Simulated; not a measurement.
**Bi3Rh5: relaxing a made-up structure**

Symmetry: P-6m2, No. 187, hexagonal system. Conventional cell: a = 4.075 Å, b = 4.075 Å, c = 11.282 Å, α = 90.00°, β = 90.00°, γ = 120.00°. Nearest to Bi lie 6 Rh at 2.70 to 2.85 Å. Bi has 6 Rh at 2.76 Å nearest. Nearest to Rh lie 6 Rh at 2.67 Å. Nearest to Rh lie 5 Rh at 2.52 to 2.94 Å and 3 Bi at 2.70 Å. Nearest to Rh lie 6 Bi at 2.76 to 2.85 Å and 2 Rh at 2.88 to 2.94 Å. Farther neighbours are not listed.

```yaml
method: DFT, PBE, plane-wave PAW, files of the set soft_1, scalar-relativistic, no spin, cell and ions relaxed at zero pressure; PAW set soft_1
program: unnamed code
settings: cutoff 420 eV, 7×7×3 k-mesh, Fermi-Dirac occupations, smearing width 0.05 eV, PAW set soft 1
cost: 1 run, 22 s in all on 4 threads of AMD EPYC 7B13 (Zen 3), shared host (the runs of this entry)
notes: Spin-orbit coupling is left out, which can matter for elements this heavy. The runs have no spin, and magnetism wasn’t tested.
space_group_relaxed: P-6m2
conventional_cell: a = 4.075, b = 4.075, c = 11.282 Å; α = 90.0°, β = 90.0°, γ = 120.0°
volume_per_atom: 20.28 Å³ (guess 20.39)
```

Bi3Rh5 relaxes to P-6m2 with a = 4.075, b = 4.075 and c = 11.282 Å. The guessed volume was near the relaxed one.

[Logs are printed without paths, hosts, clocks, repeated set-up lines and the standing remarks that a program may print on its own settings, such as how far it seeks lower states.]

[Hosts, paths, dates, database ids (printed as entryN), source tags and the programs' standing remarks are cut or masked in the printed files.]
